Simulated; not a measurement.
# One crystal, many levels of theory: PtSe2/PtSe2 (1T bilayer)

Wanted: a ladder of band gaps for PtSe2/PtSe2 (1T bilayer), from density functionals to G0W0.

Calculated with an electronic-structure code; density functionals, hybrids and G0W0, plane waves, PAW.

## (1) Starting point

The cell holds 6 atoms: 2 Pt and 4 Se. Cell: a = 3.710 Å, b = 3.710 Å, c = 40.900 Å, α = 90.0°, β = 90.0°, γ = 120.0°. Regions: layer 1 (PtSe2), 3 atoms (1 Pt and 2 Se); layer 2 (PtSe2), 3 atoms (1 Pt and 2 Se). Vacuum lies along c.

The structure was relaxed with PBE-D3(BJ). The runs that relaxed it are not among those shown. Spin-orbit coupling is left out unless a step names it. The default PAW set here is soft_2. Its files were made with PBE. The Coulomb interaction is cut off across the vacuum.

## (2) PBE on the 6×6×1 mesh

Levels along a band path and on the mesh show where this functional puts the band edges.

This step: DFT, PBE, plane waves, PAW.

Input file input.yaml:

```yaml
crystal:
  lattice:
    - [3.7099653742, 0.0, 0.0]
    - [-1.8549826871, 3.2129242612, 0.0]
    - [0.0, 0.0, 40.9]
  atoms:
    - { symbol: Pt, position: [0.0, 0.0, 0.4243874778] }
    - { symbol: Se, position: [0.3333333333, 0.6666666667, 0.4566293747] }
    - { symbol: Se, position: [0.6666666667, 0.3333333333, 0.3920469516] }
    - { symbol: Pt, position: [0.6666666667, 0.3333333333, 0.5756125222] }
    - { symbol: Se, position: [0.0, 0.0, 0.6079530484] }
    - { symbol: Se, position: [0.3333333333, 0.6666666667, 0.5433706253] }
  periodic: [true, true, false]
kpoints:
  mp_grid: { grid: [6, 6, 1] }
  band_path:
    path:
      - [0, 0, 0]
      - [0.5, 0, 0]
      - [0.3333333333333, 0.3333333333333, 0]
      - [0, 0, 0]
    npoints: 10
hamiltonian:
  xc: pbe
scf:
  occupations: { method: fermi_dirac, width: 0.02 }
  n_extra_bands: 6
output:
  eigenvalues: true
  write_density: true
  write_potential: true
  elf: true
  volumetric_format: npy
```

Launch:

```console
> dft run input.yaml --threads 8 --pin off --max-ram 17510MiB --backend cpu --events-out ev --progress --plain --runs-dir out
```

Numbers of over 12 decimals in the logs are rounded to 6 here.

Log:

```text
scf.n_extra_bands = 6 over 50 filled bands (N_el = 100.0): the run solves 56 bands
Engine: dft, aarch64-unknown-linux-gnu
Pseudopotentials: kind: paw
Pseudopotential: Pt, paw, valence charge 18, recommended cutoff 420 eV (normal), Pt.paw
Pseudopotential: Se, paw, valence charge 16, recommended cutoff 420 eV (normal), Se.paw
Functional definition: PBE
  parameter kappa = 0.804
  parameter beta = 0.066725
  exchange = pbe_x(kappa = kappa, mu = beta*pi^2/3)
  correlation = pbe_c(beta = beta)
Crystal: 6 atoms, lattice volume = 487.521 Å³
Basis set: ecut = 420 eV, 9557 PW (Γ)
Bands: 56, of which v1, the nominal top of the filled ones, is band 50 counted from 1 (49 counted from 0)
Symmetry: 12 space group operations
Space group: P-3m1 (ITA 164), of the structure as read, at distance tolerance 7.9e-5 Å
k-points: 7 of 36
Non-local potential: Pt, projectors of the file, l = 0: 3, l = 1: 2, l = 2: 2, l = 3: 1
Non-local potential: Se, projectors of the file, l = 0: 2, l = 1: 2, l = 2: 3, l = 3: 1
PAW form: soft (Blöchl's): semilocal exchange-correlation on the pseudo side does not see the compensation charge
PAW one-centre angular grid: Pt, 590 points (default); XC on 64 Gauss nodes
PAW one-centre angular grid: Se, 590 points (default); XC on 64 Gauss nodes
Initial density: superposition of atomic densities (neutral atoms: chi_scale 0, normalization atom), corrected by the library's trained network
Initial wavefunctions: pseudopotential atomic-orbital guess
Functional: x = pbe(κ = 0.804, μ = 0.219515), c = pbe(β = 0.066725)
SCF iter   1: F=—  HF=-46924.672219 eV  |F-HF|=—  |Δ(HF+E_count)|=         —  Δρ=1.59e-3  dr2=4.21e-2  ethr=1.77e-3  ⟨swp⟩=12.3  Hψ=2062  notcnv=0
preconditioner: auto → Resta (q_TF=auto, 2.095 Å⁻¹)  ε∞=3.0  [insulator: Δε(μ)=1.205 eV  Ē_g=7.962 eV  σ=0.020 eV  W_gap=1.00  n_scr=80 (ndim 8)  ℏωp=11.2 eV  f_vac=0.709  D(μ)=0.00/eV (n_scr^D=0)  ε∞_Penn≈3.0  vacuum switching on, ρ_ref=4.6e-3 e/Å³]
SCF iter   2: F=—  HF=-46924.662746 eV  |F-HF|=—  |Δ(HF+E_count)|=   9.47e-3  Δρ=1.48e-3  dr2=7.15e-2  ethr=4.21e-5  ⟨swp⟩=4.0  Hψ=1013  notcnv=0  defer=14
SCF iter   3: F=—  HF=-46924.657463 eV  |F-HF|=—  |Δ(HF+E_count)|=   5.28e-3  Δρ=5.15e-4  dr2=3.87e-3  ethr=4.21e-5  ⟨swp⟩=2.7  Hψ=515  notcnv=0  defer=14
SCF iter   4: F=—  HF=-46924.657775 eV  |F-HF|=—  |Δ(HF+E_count)|=   3.12e-4  Δρ=4.16e-4  dr2=1.32e-3  ethr=3.87e-6  ⟨swp⟩=3.0  Hψ=660  notcnv=0  defer=14
SCF iter   5: F=—  HF=-46924.657654 eV  |F-HF|=—  |Δ(HF+E_count)|=   1.21e-4  Δρ=7.48e-5  dr2=2.77e-5  ethr=1.32e-6  ⟨swp⟩=3.0  Hψ=572  notcnv=0  defer=14
SCF iter   6: F=—  HF=-46924.657926 eV  |F-HF|=—  |Δ(HF+E_count)|=   2.72e-4  Δρ=3.03e-5  dr2=5.34e-6  ethr=2.77e-8  ⟨swp⟩=3.0  Hψ=849  notcnv=0  defer=14
SCF iter   7: F=—  HF=-46924.657934 eV  |F-HF|=—  |Δ(HF+E_count)|=   7.78e-6  Δρ=9.74e-6  dr2=8.39e-7  ethr=5.34e-9  ⟨swp⟩=3.0  Hψ=686  notcnv=0  defer=14
SCF iter   8: F=-46924.657935 eV  HF=-46924.657935 eV  |F-HF|=1.37e-7  |Δ(HF+E_count)|=   1.08e-6  Δρ=3.26e-6  dr2=4.31e-8  ethr=1.00e-10  ⟨swp⟩=12.6  Hψ=1755  notcnv=0
SCF 1 converged in 8 iterations: F = -46924.657935 eV  dr2 = 4.31e-8
[...]
NSCF: frozen V_eff on 31 k-points
WARN: The output density's exchange-correlation potential varies sharply where the density is thin. Do not read a vacuum level from v_tot or v_xc, or from such a field of the output density. On a cell that repeats whose density bears no net charge and no dipole along the vacuum's axis use v_es (v_loc + v_h of the components); under efield.dipole_correction with no amplitude use v_es + v_field, which holds any externa [...]
SCF converged after 8 iterations
Free energy (F): -46924.657935 eV
Harris-Foulkes:  -46924.657935 eV  (|F-HF|=1.37e-7)
Internal energy: -46924.657935 eV  (E = F + TS)
E sigma→0 (E₀):  -46924.657935 eV
Fermi energy:    -4.734807 eV
--- Per-component energies (eV) ---
  E_band       = -3695.743613
  E_kinetic    = 1747.304597
  E_local      = -504120.400277  (includes V_loc(G=0)·N_el)
  E_nonlocal   = -1981.854395
  E_hartree    = 250681.393921
  E_xc         = -939.956895
  E_vxc        = -997.764343  (∫ρ·V_xc dr)
  E_paw        = -26555.343682  (= ΣΔE_a)
  E_vpaw       = 294.175700  (= ΣTr[D̂ρ^β])
  E_aug_tail   = -0.001967  (compensation charges beyond the density's cutoff)
  E_ewald      = 234244.200763
  E_smearing   = -0.000000  (= −TS)
  E_closure    = -0.000000  (closes the sum)
  Σ components = -46924.657935   (vs F -46924.657935, Δ=0.00e0)
--- Band table (eV; the first three rows and the last of 7) ---
  k-point 0: bands = [... 46 lower, -5.7248, -5.7248, -5.6526, -5.6526, -2.7693, -2.7693, -2.6558, -2.6558, ... 2 higher]
  k-point 1: bands = [... 46 lower, -5.8771, -5.7883, -5.7209, -5.3333, -4.1333, -3.9048, -3.0917, -2.9753, ... 2 higher]
  k-point 2: bands = [... 46 lower, -6.5460, -6.4921, -6.4707, -6.0700, -4.0864, -3.5731, -3.1548, -3.0170, ... 2 higher]
  k-point 6: bands = [... 46 lower, -6.8711, -6.6570, -6.6570, -6.4404, -4.0784, -3.9093, -3.9093, -3.6641, ... 2 higher]
```

Run time: 4.1 s. Hardware: 8 threads of Arm Neoverse V2, shared host; peak memory 1.5 GiB.

The column dr2 measures how far the density is from self-consistency, as an energy; F and HF (Harris–Foulkes) agree once it is small.

Numbers from this step:

```yaml
filled_bands: 50
gap: 0.8392 eV
valence_top_at: k = (0.100, 0.100, 0.000)
conduction_bottom_at: k = (0.250, 0.000, 0.000)
least_direct_gap: 1.024 eV
cell_height: 40.9 Å
thickness_between_outer_atoms: 8.831 Å
ionisation_potential_top_face: 5.305 eV
electron_affinity_top_face: 4.465 eV
```

Over mesh and path the gap is 0.839 eV, from k = (0.100, 0.100, 0.000) to k = (0.250, 0.000, 0.000). The least direct gap found is 1.024 eV, at k = (0.200, 0.000, 0.000). On the 6×6×1 mesh alone the same run gives 1.200 eV, so that mesh misses an edge of PBE: 1.200 − 0.839 = +0.361 eV. The program's warnings for this run: xc potential rough in thin density.

## (3) PBE+SOC on the 6×6×1 mesh

This run has two-component orbitals with spin-orbit coupling.

This step: DFT, PBE with spin-orbit coupling, plane waves, PAW.

input.yaml, the sections that differ from step 2:

```yaml
kpoints:
  mp_grid: { grid: [6, 6, 1] }
  band_path:
    path:
      - [0.0, 0.0, 0.0]
      - [0.5, 0.0, 0.0]
      - [0.3333333333, 0.3333333333, 0.0]
      - [0.1, 0.1, 0.0]
      - [0.25, 0.0, 0.0]
      - [0.2, 0.0, 0.0]
    npoints: 1
scf:
  occupations: { method: fermi_dirac, width: 0.02 }
  n_extra_bands: 12
magnetization:
  noncollinear: true
  spin_orbit: true
output:
  eigenvalues: true
# crystal, hamiltonian: as in step 2
```

Log:

```text
[...]
non-collinear run that drives no moment, with spin-orbit: no starting moment large enough to seed its density (crystal.atoms[].spin), no starting occupations that ask for one, no magnetisation constraint and no magnetic field, so the semilocal B_xc is pinned to zero
Crystal: 6 atoms, lattice volume = 487.521 Å³
Basis set: ecut = 420 eV, 9557 PW (Γ)
Bands: 112, of which v1, the nominal top of the filled ones, is band 100 counted from 1 (99 counted from 0)
Symmetry: 12 space group operations + 12 with time reversal
[...]
k-points: 7 of 36
Projection manifold: j_resolved (fully-relativistic pseudo-atomic orbitals)
[...]
SCF iter   1: F=—  HF=-46996.175274 eV  |F-HF|=—  |Δ(HF+E_count)|=         —  Δρ=4.22e-2  dr2=9.22e0  dr2_m=0.00e0 (ungated)  ethr=3.10e-3  |M|=0.00e0 ∫|m|=0.00e0 μB  |m|>n=0.0e0 m-floor=0.0e0 τ_xc=0.0e0  β_m=0.30  ⟨swp⟩=15.1  Hψ=2609  notcnv=0
[...]
site 1: m = (+0.0000, +0.0000, +0.0000) μB, |m| = 0.0000 μB  (R = 1.04 Å)
  site 2: m = (+0.0000, +0.0000, +0.0000) μB, |m| = 0.0000 μB  (R = 1.04 Å)
  site 3: m = (+0.0000, +0.0000, +0.0000) μB, |m| = 0.0000 μB  (R = 1.04 Å)
  site 4: m = (+0.0000, +0.0000, +0.0000) μB, |m| = 0.0000 μB  (R = 1.04 Å)
  site 5: m = (+0.0000, +0.0000, +0.0000) μB, |m| = 0.0000 μB  (R = 1.04 Å)
Free energy (F): -46994.535765 eV
[...]
Internal energy: -46994.535765 eV  (E = F + TS)
E sigma→0 (E₀):  -46994.535765 eV
Fermi energy:    -4.701302 eV
[...]
--- Band table (eV; the first three rows and the last of 7) ---
  k-point 0: bands = [... 96 lower, -5.5256, -5.5256, -5.4501, -5.4501, -2.7939, -2.7939, -2.7488, -2.7488, ... 8 higher]
  k-point 1: bands = [... 96 lower, -5.6162, -5.6162, -5.2786, -5.2786, -4.1218, -4.1218, -3.9006, -3.9006, ... 8 higher]
  k-point 2: bands = [... 96 lower, -6.2530, -6.2530, -5.9729, -5.9729, -4.0627, -4.0627, -3.5619, -3.5619, ... 8 higher]
  k-point 6: bands = [... 96 lower, -6.5404, -6.5404, -6.3993, -6.3993, -4.0595, -4.0595, -3.9035, -3.9035, ... 8 higher]
[key lines of the parts left out:]
SCF converged after 10 iterations
Magnetization: |M| = 0.0000 μB,  M = (+0.0000, +0.0000, +0.0000) μB
```

The job ended after 26 s (8 threads; peak memory 4.1 GiB; 3.3 min of CPU time).

This step gave:

```
gap                             : 0.8219 eV
valence top at                  : k = (0.100, 0.100, 0.000)
conduction bottom at            : k = (0.250, 0.000, 0.000)
least direct gap                : 0.9833 eV
cell height                     : 40.9 Å
thickness between outer atoms   : 8.831 Å
ionisation potential (top face) : 5.261 eV
electron affinity (top face)    : 4.439 eV
```

Over mesh and listed points the gap is 0.822 eV, from k = (0.100, 0.100, 0.000) to k = (0.250, 0.000, 0.000). The least direct gap found is 0.983 eV, at k = (0.200, 0.000, 0.000). On the 6×6×1 mesh alone the same run gives 1.157 eV, so that mesh misses an edge of PBE+SOC: 1.157 − 0.822 = +0.335 eV. PBE+SOC against PBE: 0.822 − 0.839 = −0.017 eV, with the same mesh, set of files (read in its fully relativistic form for the spin-orbit run) and cutoff, and both edges at the same k points. The spin-orbit run sees mesh and listed points alone, so its gap is an upper bound: the coupling can move an edge off these points, and the change over the zone, its sign included where it is small, is not known.

## (4) HSE06 on the 6×6×1 mesh

HSE06 mixes in a quarter of exact exchange at short range.

This step: DFT, HSE06, plane waves, PAW.

input.yaml: that of step 3 with these lines changed.

```diff
@@ -25,10 +25,11 @@
 hamiltonian:
-  xc: pbe
+  xc: hse06
 scf:
-  occupations: { method: fermi_dirac, width: 0.02 }
-  n_extra_bands: 12
-magnetization:
-  noncollinear: true
-  spin_orbit: true
+  occupations: { method: fixed }
+  n_extra_bands: 6
 output:
   eigenvalues: true
+  write_density: true
+  write_potential: true
+  elf: true
+  volumetric_format: npy
```

Log:

```text
[...]
davidson cushion auto → on  (no smearing: the cushion is to keep the highest requested band from converging to the state above it; pin scf.eigensolver.cushion to override)
Crystal: 6 atoms, lattice volume = 487.521 Å³
Basis set: ecut = 420 eV, 9557 PW (Γ)
Bands: 56, of which v1, the nominal top of the filled ones, is band 50 counted from 1 (49 counted from 0)
[... 1 set-up line as in the run before ...]
[...]
k-points: 7 of 36
[...]
k-point 0: bands = [... 46 lower, -6.1854, -6.1854, -6.1077, -6.1077, -2.5829, -2.5829, -2.4588, -2.4588, ... 2 higher]
  k-point 1: bands = [... 46 lower, -6.5307, -6.3462, -6.2724, -5.8084, -4.0495, -3.7924, -2.8989, -2.7710, ... 2 higher]
  k-point 2: bands = [... 46 lower, -7.2587, -7.1970, -7.1409, -6.6922, -3.9639, -3.4300, -2.9507, -2.7976, ... 2 higher]
  k-point 6: bands = [... 46 lower, -7.8744, -7.6088, -7.6088, -7.3245, -3.9170, -3.7455, -3.7455, -3.4859, ... 2 higher]
  the weakly bound empty levels are not read free of the cell's end (exact_exchange)
[key lines of the parts left out:]
Free energy (F): -46935.140898 eV
Fermi energy:    -5.808423 eV
```

Elapsed: 2.1 min, on 8 threads; peak memory 8.8 GiB.

This step gave:

```
gap                             : 1.406 eV
valence top at                  : k = (0.100, 0.100, 0.000)
conduction bottom at            : k = (0.250, 0.000, 0.000)
least direct gap                : 1.582 eV
ionisation potential (top face) : 5.784 eV
electron affinity (top face)    : 4.378 eV
exact-exchange fraction         : 0.25
```

Over mesh and listed points the gap is 1.406 eV, from k = (0.100, 0.100, 0.000) to k = (0.250, 0.000, 0.000). The least direct gap found is 1.582 eV, at k = (0.200, 0.000, 0.000). On the 6×6×1 mesh alone the same run gives 1.759 eV, so that mesh misses an edge of HSE06: 1.759 − 1.406 = +0.353 eV. HSE06 against PBE: 1.406 − 0.839 = +0.567 eV, with the same mesh, files and cutoff, and both edges at the same k points. The program's warnings for this run: xc potential rough in thin density.

## (5) G0W0@PBE, 6×6×1 mesh, 719 empty bands, screening to 75 eV

G0W0 replaces the xc potential by a self-energy built once from the orbitals of the start. Levels are corrected in the window of bands that the input names, at points of the mesh.

This step: G0W0 on PBE, plane waves, PAW.

input.yaml: that of step 4 with these lines changed.

```diff
@@ -15,21 +15,12 @@
   mp_grid: { grid: [6, 6, 1] }
-  band_path:
-    path:
-      - [0.0, 0.0, 0.0]
-      - [0.5, 0.0, 0.0]
-      - [0.3333333333, 0.3333333333, 0.0]
-      - [0.1, 0.1, 0.0]
-      - [0.25, 0.0, 0.0]
-      - [0.2, 0.0, 0.0]
-    npoints: 1
 hamiltonian:
-  xc: hse06
+  xc: pbe
 scf:
   occupations: { method: fixed }
-  n_extra_bands: 6
-output:
-  eigenvalues: true
-  write_density: true
-  write_potential: true
-  elf: true
-  volumetric_format: npy
+  convergence: { dr2_threshold: 1.0e-10 }
+gw:
+  n_empty_bands: 719
+  ecut_chi: 75.0
+  qp_bands: [v2, c2]
+  qp_kpoints: band_edges
+  screening: { model: contour_deformation }
```

Log:

```text
[...]
Crystal: 6 atoms, lattice volume = 487.521 Å³
Basis set: ecut = 420 eV, 9557 PW (Γ)
Bands: 60, of which v1, the nominal top of the filled ones, is band 50 counted from 1 (49 counted from 0)
[... 1 set-up line as in the run before ...]
[...]
k-points: 7 of 36
[...]
2    52     -3.5732   -16.4287    -2.8465   -19.7041  0.7039    -3.1338    -3.1443  root
[...]
6    49     -6.6570   -25.2108     3.4968   -21.4471  0.6866    -6.9277    -6.9240  root
     6    50     -6.4405   -24.9028     3.1973   -21.4733  0.6949    -6.6752    -6.6727  root
     6    51     -4.0785   -16.3355    -2.8852   -19.6678  0.7154    -3.6231    -3.6314  root
     6    52     -3.9094   -15.7806    -2.9758   -19.1830  0.7123    -3.4748    -3.4829  root
[key lines of the parts left out:]
SCF converged after 11 iterations
Free energy (F): -46924.657935 eV
Fermi energy:    -5.333358 eV
```

Wall time 6.1 min (8 threads); peak memory 11 GiB.

Numbers from this step:

| Property | Result |
| --- | --- |
| bands summed | 769 |
| plane waves in the screening matrix | 747 |
| G0W0 gap over the corrected points | 1.833 eV |
| k of the valence top | 0, 0.1667, 0 |
| k of the conduction bottom | 0, 0.1667, 0 |
| starting gap on the mesh | 1.200 eV |
| Z at the valence top | 0.7145 |
| Z at the conduction bottom | 0.7242 |
| least direct G0W0 gap over the corrected points | 1.833 eV |

Over 6 of 7 irreducible mesh points the G0W0 gap is 1.833 eV, direct, at k = (0.000, 0.167, 0.000). The PBE gap of this run on the mesh is 1.200 eV. The two states that bound the G0W0 gap lie that far apart at the start, so the correction of the gap is 1.833 − 1.200 = +0.633 eV. The program's warnings for this run: eigensolver not converged.

## (6) All levels together

Each gap is the least one over the points named; times are wall times on shared hosts, not benchmarks. A G0W0 time includes the run's own self-consistent start. Runs with listed points see these and the mesh alone, so an edge that moves elsewhere is missed. Rows marked * are further runs, not shown as steps, whose inputs differ from the G0W0 step on the same start in the columns given; solver thresholds can differ too.

```tsv
level	mesh	files, cutoff	bands summed, screening	points	gap (eV)	valence top	conduction bottom	least direct gap (eV)	time
PBE	6×6×1	soft_2 PAW, 420 eV	-	mesh and path	0.839	(0.100, 0.100, 0.000)	(0.250, 0.000, 0.000)	1.024	4.1 s
PBE+SOC	6×6×1	soft_2 PAW, 420 eV	-	mesh and listed points	0.822	(0.100, 0.100, 0.000)	(0.250, 0.000, 0.000)	0.983	26 s
HSE06	6×6×1	soft_2 PAW, 420 eV	-	mesh and listed points	1.406	(0.100, 0.100, 0.000)	(0.250, 0.000, 0.000)	1.582	2.1 min
G0W0@PBE*	6×6×1	soft_2 PAW, 420 eV	340, 41 eV	6 of 7 irreducible mesh points	1.771	(0.000, 0.167, 0.000)	(0.000, 0.167, 0.000)	1.771	70 s
G0W0@PBE	6×6×1	soft_2 PAW, 420 eV	769, 75 eV	6 of 7 irreducible mesh points	1.833	(0.000, 0.167, 0.000)	(0.000, 0.167, 0.000)	1.833	6.1 min
```

## (7) Summary of results

```
PBE, over mesh and path                                          : 0.839 eV
PBE+SOC, over mesh and listed points                             : 0.822 eV
HSE06, over mesh and listed points                               : 1.406 eV
G0W0@PBE (769 bands, 6×6×1), over 6 of 7 irreducible mesh points : 1.833 eV
known limits                                                     : finite bands, screening cutoff and k mesh; no spin-orbit coupling in G0W0; no spin polarisation
```

What this shows: The rows run from 0.822 eV (PBE+SOC) to 1.833 eV (G0W0@PBE (769 bands, 6×6×1)). They differ in bands and screening cutoff of G0W0 and the points over which the gap was sought as well as in level, so only pairs that share these are like for like. PBE+SOC against PBE: 0.822 − 0.839 = −0.017 eV, with the same mesh, set of files (read in its fully relativistic form for the spin-orbit run) and cutoff, and both edges at the same k points. The spin-orbit run sees mesh and listed points alone, so its gap is an upper bound: the coupling can move an edge off these points, and the change over the zone, its sign included where it is small, is not known. HSE06 against PBE: 1.406 − 0.839 = +0.567 eV, with the same mesh, files and cutoff, and both edges at the same k points. G0W0@PBE (769 bands, 6×6×1) moves the gap of its own start on the mesh by 1.833 − 1.200 = +0.633 eV, between the same two levels. Over mesh and path, PBE puts the valence top at k = (0.100, 0.100, 0.000) and conduction bottom at k = (0.250, 0.000, 0.000), where no G0W0 correction was computed. The G0W0 gap over the whole zone is therefore not known from this run; at its settings it can only be equal to or under the 1.833 eV found, and no correction is carried over from another point. For the start itself the gap is 0.839 eV over mesh and path and 1.200 eV on the mesh of the G0W0 run. What spin-orbit coupling does to the G0W0 levels was not computed, so no sum with the G0W0 gap is formed. For G0W0@PBE: from 340 bands and 41 eV to 769 bands and 75 eV the gap moves by 1.833 − 1.771 = +0.062 eV; bands and screening cutoff rise together, so their parts are not told apart. Two runs can't test a law of convergence, so the limit is not known. For G0W0@PBE (769 bands, 6×6×1): the program's warnings for this run: eigensolver not converged. The G0W0 runs are scalar-relativistic. The runs have no spin polarisation, and the cell holds Pt; whether a magnetic state lies lower is not shown here. Where d states form a band edge, one-shot GW is known to depend on its start; the orbital character of the edges was not analysed here. No pair of G0W0 runs that differ in the mesh alone is shown (6×6×1 is a supercell whose nearest images lie 22 Å apart), so the error from the mesh is not known here. G0W0 is shown with one set of atomic data (soft_2 PAW), so the error from the files is not known here.

[Paths, hosts, dates, memory and timing lines, banners, echoed tables and standing remarks are left out of the program output.]

[Logs are printed without paths, hosts, clocks, repeated set-up lines and the standing remarks that a program may print on its own settings, such as how far it seeks lower states.]

[Runs of the session that timed out or met a known fault of the program may be left out.]

[Cells called generated may have been cut or substituted from an entry of the Crystallography Open Database or the Materials Project.]

[Hosts, paths, dates, database ids (printed as entryN), source tags and the programs' standing remarks are cut or masked in the printed files.]
